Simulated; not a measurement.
Records of electronic-structure calculations.

## Convergence of a linear-scaling basis for 1T-ZrS2 zigzag nanoribbon, bare edges, Se on S sites (64 atoms)

The cell holds 64 atoms: 22 Zr, 37 S and 5 Se. Its edges and angles: a = 7.320 Å, b = 42.753 Å, c = 12.920 Å, α = 90.0°, β = 90.0°, γ = 90.0°. It derives from ZrS2 (1T-ZrS2) and ZrSe2. 1T-ZrS2 (a = 3.66 A), rectangular cell with x along the zigzag direction; strip 33 A wide, 2 periods, 10 A of vacuum, 5 of 42 S replaced by Se at random; not relaxed, displaced by a Gaussian of 0.02 A. Vacuum lies along b and c. The structure's axis is a.

* method: Kohn-Sham DFT, PBE, PAW (set soft_2, large core), plane waves (and 2 further levels or steps)
* program: unnamed code
* settings of one run: cutoff 420 eV, 2×1×1 k-mesh, Fermi-Dirac occupations, smearing width 0.025 eV
* cost: 7 runs, 11 min in all on 8 threads of Arm Neoverse V2, shared host (the runs of this entry)
* notes: The program’s warnings: datasets by core and xc potential rough in thin density. 6 levels are partly filled by over 2 % (on the run’s k-points), and the list of levels jumps by 0.61 eV between -0.85 and -0.24 eV: the Fermi level sits among few, sparse states, as at a band edge, among defect levels or in a metal whose levels bunch into shells on a coarse mesh. The geometry was built by rule, was displaced at random and isn’t relaxed at this level: its force components are 0.57 eV/Å r.m.s. Beside vacuum, support functions can miss their usual error bounds without a warning. The main run has no spin polarisation, so any moments at edges, vacancies or dangling bonds can’t form in it.
* free energy per atom: -2162.5047 eV/atom
* r.m.s. force component: 0.5747 eV/Å
* wall time of the 7 DFT runs: 11 min

Against plane waves at 420 eV, the forces differ by 0.33 meV/Å (0.057 %) with support functions medium. At 64 atoms the fastest of the runs at a preset level, support functions low, takes roughly 1.2 times the time of plane waves (whose run also made extra analyses, so the like-for-like ratio is larger), in 27 SCF cycles against 19.

[Hosts, paths, dates, database ids (printed as entryN), source tags and the programs' standing remarks are cut or masked in the printed files.]
